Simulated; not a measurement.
Computed results, one entry a study.

### I(V) of Re(0001) / 4.5 Å vacuum / Ru(0001)

The cell holds 23 atoms: 11 Re and 12 Ru. Its edges and angles: a = 2.761 Å, b = 2.761 Å, c = 63.412 Å, α = 90.0°, β = 90.0°, γ = 120.0°. It derives from Re and Ru. Regions: left lead, 11 atoms (11 Re); right lead, 12 atoms (12 Ru). Vacuum lies along c.

* method: plane-wave DFT, PBEsol, PAW files; density and current solved under bias between two reservoirs (Landauer), atoms on ideal sites; PAW set soft_1 (and 2 further levels or steps)
* program: unnamed code
* settings of one run: cutoff 420 eV, 8×8×1 k-mesh, Fermi-Dirac occupations, smearing width 0.1 eV, left face Re(0001), right face Ru(0001), gap 4.5 A, plane to plane, PAW set soft 1
* cost: 2 runs, 37 min in all on 4 threads of Arm Neoverse V1, shared host (the runs of this entry)
* notes: The program’s warnings: xc potential rough in thin density. Spin-orbit coupling is left out, which matters for Re.
* conductance at 0 V: 1.2e14 S/m²
* current density at -1 V: -1.57e14 A/m²
* current density at -0.5 V: -8.85e13 A/m²
* current density at 0.5 V: 6.52e13 A/m²
* current density at 1 V: 1.37e14 A/m²
* voltage drop at 1 V: 0.885 V

The junction passes 1.4e14 A/m² at 1 V and has a conductance of 1.2e14 S/m² at 0 V. With 0.10 G0 per surface cell the junction lies between tunnelling and contact.

[Hosts, paths, dates, database ids (printed as entryN), source tags and the programs' standing remarks are cut or masked in the printed files.]
